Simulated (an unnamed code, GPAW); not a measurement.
# 2H-TiCl2 bilayer, 3R (AB): converging a work function

Wanted: a convergence study on the slab 2H-TiCl2 bilayer, 3R (AB). Where a layer proves gapped, the work function hangs on where the smearing puts the Fermi level, and the band edges take its place.

Main program and level: GPAW 26.7.0 and the unnamed code; unnamed-code plane waves; layer without images along its normal, relaxation of atoms and in-plane cell, with D3(BJ) dispersion, in the first sound run; inputs show where later runs differ.

Most raw output is cut from this account.

**1. Starting point**

The cell holds 6 atoms: 4 Cl and 2 Ti. Cell: a = 3.377 Å, b = 3.377 Å, c = 27.737 Å, α = 90.0°, β = 90.0°, γ = 120.0°. Regions: layer 1: 2H-TiCl2, 3 atoms (2 Cl and 1 Ti); layer 2: 2H-TiCl2, 3 atoms (2 Cl and 1 Ti). Vacuum lies along c.

As a file:

```cif
data_structure
_symmetry_space_group_name_H-M 'P 1'
_symmetry_Int_Tables_number 1
_cell_length_a 3.3766
_cell_length_b 3.3766
_cell_length_c 27.7371
_cell_angle_alpha 90.000
_cell_angle_beta 90.000
_cell_angle_gamma 120.000
_cell_volume 273.87
loop_
_atom_site_label
_atom_site_type_symbol
_atom_site_fract_x
_atom_site_fract_y
_atom_site_fract_z
_atom_site_occupancy
Cl1 Cl 0.33333 0.66667 0.32447 1
Ti2 Ti 0.00000 0.00000 0.38430 1
Cl3 Cl 0.33333 0.66667 0.44412 1
Cl4 Cl 0.66667 0.33333 0.55588 1
Ti5 Ti 0.33333 0.66667 0.61570 1
Cl6 Cl 0.66667 0.33333 0.67553 1
```

**2. Relaxing the atoms**

Forces are removed first; all later runs use this geometry.

Contents of input.yaml:

```yaml
crystal:
  lattice:
    - [3.37656, 0.0, 0.0]
    - [-1.68828, 2.9241867374, 0.0]
    - [0.0, 0.0, 27.7371249044]
  atoms:
    - { symbol: Cl, position: [0.3333333333, 0.6666666667, 0.3244748701] }
    - { symbol: Ti, position: [0.0, 0.0, 0.3842965434] }
    - { symbol: Cl, position: [0.3333333333, 0.6666666667, 0.4441182168] }
    - { symbol: Cl, position: [0.6666666667, 0.3333333333, 0.5558817832] }
    - { symbol: Ti, position: [0.3333333333, 0.6666666667, 0.6157034566] }
    - { symbol: Cl, position: [0.6666666667, 0.3333333333, 0.6755251299] }
  periodic: [true, true, false]
kpoints:
  mp_grid: { grid: [9, 9, 1] }
hamiltonian:
  xc: pbe
  dispersion: d3bj
scf:
  occupations: { method: fermi_dirac, width: 0.05 }
relax:
  f_tol: 0.01
  max_steps: 90
  cell: {}
```

On the command line:

```
$ dft run input.yaml --threads 4 --pin off --max-ram 8192MiB --backend cpu --events-out ev --progress --plain --runs-dir out
```

Elapsed: 18 s, on 4 threads of AMD EPYC 9R14 (Zen 4), shared host; peak memory 0.9 GiB.

This run has no spin polarisation, although Ti can carry a moment.

The steps of the relaxation:

```
step  energy less that of the first step (eV)  largest force component (eV/Å)  volume (Å³)
   1                                   0.0000                          0.9872       427.28
   2                                  -0.4302                          0.0984       398.25
   3                                  -0.4227                          0.1974       387.81
   4                                  -0.4383                          0.0206       391.40
   5                                  -0.4396                          0.0069       392.65
   6                                  -0.4397                          0.0015       392.56
  7*                                  -0.4391                          0.0014       392.56
```

Relaxation steps marked * repeat the geometry before them on a plane-wave basis chosen anew for their cell, so energy and pressure can jump there. Relaxation step 3 was tried and not accepted.

Forces are held to the 6 operations that the run works with; a distortion that breaks them can't arise in this run.

```
cell as run  before  after  change
      a (Å)   3.377  3.236  -4.1 %
      b (Å)   3.377  3.236  -4.1 %
```

The atoms that moved most (Å, along periodic axes as changes of fractional coordinates times the final cell, across vacuum about the mean position):

```
atom     dx     dy      dz  length
 Cl1  0.000  0.000   0.169   0.169
 Cl6  0.000  0.000  -0.169   0.169
 Ti5  0.000  0.000  -0.096   0.096
 Ti2  0.000  0.000   0.096   0.096
 Cl4  0.000  0.000  -0.017   0.017
 Cl3  0.000  0.000   0.017   0.017
```

Final coordinates:

```xyz
6
Lattice="3.2365 0.0000 0.0000 -1.6182 2.8029 0.0000 0.0000 0.0000 43.2742" Properties=species:S:1:pos:R:3
Cl    0.0000    1.8686    9.1692
Ti    0.0000    0.0000   10.7554
Cl    0.0000    1.8686   12.3360
Cl    1.6182    0.9343   15.4011
Ti    0.0000    1.8686   16.9817
Cl    1.6182    0.9343   18.5680
```

Numbers from this step:

| Property | Result |
| --- | --- |
| free energy | -9328.1399 eV |
| gap by band count | 0.8437 eV |
| symmetry operations | 6 |

The relaxation lowered the energy of the cell by 0.439 eV.

**3. The slab's potential**

The work function is the vacuum plateau of the electrostatic potential less the Fermi level; a dipole layer lets the two faces have plateaus of their own.

This step: GPAW, PAW setups; slab in vacuum (GPAW 26.7.0).

The cell differs from the one that the last finished run ended in (c 43.274 → 27.399 Å).

Contents of run.py:

```python
import json
import numpy as np
from ase import Atoms
from gpaw import GPAW, PW

slab = Atoms(
    ['Cl', 'Ti', 'Cl', 'Cl', 'Ti', 'Cl'],
    positions=[
        [-0.00000, 1.86857, 9.00000],
        [0.00000, 0.00000, 10.58618],
        [-0.00000, 1.86857, 12.16673],
        [1.61823, 0.93429, 15.23186],
        [-0.00000, 1.86857, 16.81244],
        [1.61823, 0.93429, 18.39877]],
    cell=[[3.23646, -0.0, -0.0], [-1.61823, 2.80286, 0.0], [-0.0, 0.0, 27.3988]],
    pbc=[True, True, False])

slab.calc = GPAW(mode=PW(400), xc='PBE', kpts={'size': (9, 9, 1), 'gamma': True},
                 occupations={'name': 'fermi-dirac', 'width': 0.05}, nbands='140%',
                 convergence={'density': 1e-05}, maxiter=200,
                 poissonsolver={'dipolelayer': 'xy'},
                 symmetry={'tolerance': 1e-3}, txt='slab.txt')
result = {}
energy = slab.get_potential_energy()
fermi = slab.calc.get_fermi_level()
v = slab.calc.get_electrostatic_potential().mean((0, 1)) - fermi
n = slab.calc.get_pseudo_density().mean((0, 1))
L = slab.cell[2, 2]
z = np.arange(len(v)) * L / len(v)
low, high = slab.positions[:, 2].min(), slab.positions[:, 2].max()
below, above = np.interp([low - 6.8, high + 6.8], z, v)
slopes = [np.interp(x, z, np.gradient(v, z)) for x in (low - 6.8, high + 6.8)]
eps = np.array([[slab.calc.get_eigenvalues(k, s) for k in range(len(slab.calc.get_ibz_k_points()))]
                for s in range(slab.calc.get_number_of_spins())]) - fermi
top, bottom = eps[eps < 0].max(), eps[eps > 0].min()
dipole = slab.get_dipole_moment()[2]
print(f'energy {energy:.4f} eV, Fermi level {fermi:.4f} eV, dipole {dipole:.5f} e A')
print(f'potential 6.8 A off the faces, from the Fermi level: lower {below:.4f} eV, upper {above:.4f} eV')
print(f'slope of the potential there: lower {slopes[0]:.5f}, upper {slopes[1]:.5f} eV/A')
print(f'nearest levels on the mesh: {top:.4f} and {bottom:.4f} eV')
print('magnetic moment', round(slab.get_magnetic_moment(), 3))
result.update(energy=energy, fermi=fermi, dipole=dipole, below=below, above=above, slopes=slopes, edges=[top, bottom],
              z=z.tolist(), v=v.tolist(), n=n.tolist(), positions=slab.positions.tolist(),
              forces=slab.get_forces(apply_constraint=False).tolist(), moments=slab.get_magnetic_moments().tolist())
json.dump(result, open('result.json', 'w'))
```

On the command line:

```
$ OMP_NUM_THREADS=1 OPENBLAS_NUM_THREADS=1 python run.py
```

This step gave:

- dipole along the normal: 0.001348 e·Å
- levels nearest the Fermi level on the mesh: -0.3954, 0.4463 eV from the Fermi level
- upper work function: 3.780 eV
- lower work function: 3.806 eV
- upper ionisation energy: 4.175 eV

The electrostatic potential energy of an electron (without an applied field's), less the Fermi level, planar mean oscillates, so the rows of the table below give means over windows of 1 Å about each position, cut where the curve ends. Its maxima inside the range that stand out by 2 % of the span (Å: eV): 9.7: -5.26, 11.5: -5.37, 13.7: 3.21, 15.9: -5.39, 17.7: -5.28. Its minima: 9.0: -19.6, 10.6: -16.9, 12.2: -19.5, 15.2: -19.5, 16.8: -16.9, 18.4: -19.6.

Table of electrostatic potential energy of an electron (without an applied field's), less the Fermi level, planar mean by z; means over each step:

```
z (Å)  electrostatic potential energy of an electron (without an applied field's), less the Fermi level, planar mean (eV)
    0                                                                                                                3.80
    1                                                                                                                3.81
    2                                                                                                                3.81
    3                                                                                                                3.81
    4                                                                                                                3.81
    5                                                                                                                3.81
    6                                                                                                                3.80
    7                                                                                                                3.72
    8                                                                                                                1.21
    9                                                                                                               -13.6
   10                                                                                                               -9.11
   11                                                                                                               -10.9
   12                                                                                                               -13.5
   13                                                                                                              -0.702
   14                                                                                                                2.40
   15                                                                                                               -11.8
   16                                                                                                               -8.26
   17                                                                                                               -13.0
   18                                                                                                               -11.4
   19                                                                                                               -4.69
   20                                                                                                                3.44
   21                                                                                                                3.77
   22                                                                                                                3.78
   23                                                                                                                3.78
   24                                                                                                                3.78
   25                                                                                                                3.78
   26                                                                                                                3.78
   27                                                                                                                3.78
```

The pseudo valence density, planar mean oscillates, so the rows of the table below give means over windows of 1.28 Å about each position, cut where the curve ends. Its maxima inside the range that stand out by 2 % of the span (Å: e/Å³): 9.2: 0.551, 10.5: 1.32, 11.8: 0.547, 15.6: 0.546, 16.9: 1.32, 18.2: 0.551. Its minima: 9.8: 0.394, 11.3: 0.395, 13.7: 0.0337, 16.1: 0.395, 17.6: 0.393.

The pseudo valence density, planar mean by z; means over each step:

```
z (Å)  pseudo valence density, planar mean (e/Å³)
 5.76                                      1.2e-4
 7.04                                     0.00849
 8.32                                       0.286
 9.60                                       0.519
10.88                                       0.855
12.16                                       0.485
13.44                                      0.0993
14.72                                       0.348
16.00                                       0.591
17.28                                       0.779
18.56                                       0.456
19.84                                      0.0509
21.12                                      6.6e-4
22.40                                      1.2e-5
```

Force by atom:

```
atom  x (eV/Å)  y (eV/Å)  z (eV/Å)   size
 Cl1     0.000     0.000    -0.143  0.143
 Ti2     0.000     0.000    -0.057  0.057
 Cl3     0.000     0.000     0.044  0.044
 Cl4     0.000     0.000    -0.044  0.044
 Ti5     0.000     0.000     0.057  0.057
 Cl6     0.000     0.000     0.143  0.143
```

The layer is gapped, so the Fermi level lies somewhere inside the gap, set by smearing and numerics, and these work functions are no property of the material; the band edges below the vacuum level are. The potential is flat to 3.5e-5 eV/Å where it is read, so the vacuum is wide enough. The geometry is the other program's minimum (found with a dispersion term); here the largest force on a free atom is 0.14 eV/Å.

**4. Cutoff 200**

The cutoff limits how sharply the smooth valence waves can vary, which tells mostly near the atoms.

run.py, as its differences from that of step 3:

```diff
@@ -17,3 +17,3 @@
 
-slab.calc = GPAW(mode=PW(400), xc='PBE', kpts={'size': (9, 9, 1), 'gamma': True},
+slab.calc = GPAW(mode=PW(200), xc='PBE', kpts={'size': (9, 9, 1), 'gamma': True},
                  occupations={'name': 'fermi-dirac', 'width': 0.05}, nbands='140%',
```

The run finished. A setting was moved off its sound value on purpose, so it serves as a test and not as the result.

The fault put into the input: a cutoff under that of the base run: the energy of the cell lies 2.6 eV from the base value, and the gap on the mesh is 0.831 eV against 0.842 (ecut = 200).

Side by side:

```
                    quantity  this run  sound run  difference
    upper work function (eV)    3.8061     3.7801      0.0260
    lower work function (eV)    3.8271     3.8060      0.0210
upper ionisation energy (eV)    4.1980     4.1755      0.0225
```

**5. Cutoff 300**

run.py, as its differences from that of step 4:

```diff
@@ -17,3 +17,3 @@
 
-slab.calc = GPAW(mode=PW(200), xc='PBE', kpts={'size': (9, 9, 1), 'gamma': True},
+slab.calc = GPAW(mode=PW(300), xc='PBE', kpts={'size': (9, 9, 1), 'gamma': True},
                  occupations={'name': 'fermi-dirac', 'width': 0.05}, nbands='140%',
```

The run finished. A setting was moved off its sound value on purpose, so it serves as a test and not as the result.

The fault put into the input: a cutoff under that of the base run: the energy of the cell lies 0.48 eV from the base value, and the gap on the mesh is 0.848 eV against 0.842 (ecut = 300).

Side by side:

```
                    quantity  this run  sound run  difference
    upper work function (eV)    3.7715     3.7801    -0.00857
    lower work function (eV)    3.7970     3.8060    -0.00900
upper ionisation energy (eV)    4.1698     4.1755    -0.00565
```

[end of part 1 of 3]

[Logs are printed without paths, hosts, clocks, repeated set-up lines and the standing remarks that a program may print on its own settings, such as how far it seeks lower states.]

[Hosts, paths, dates, database ids (printed as entryN), source tags and the programs' standing remarks are cut or masked in the printed files.]
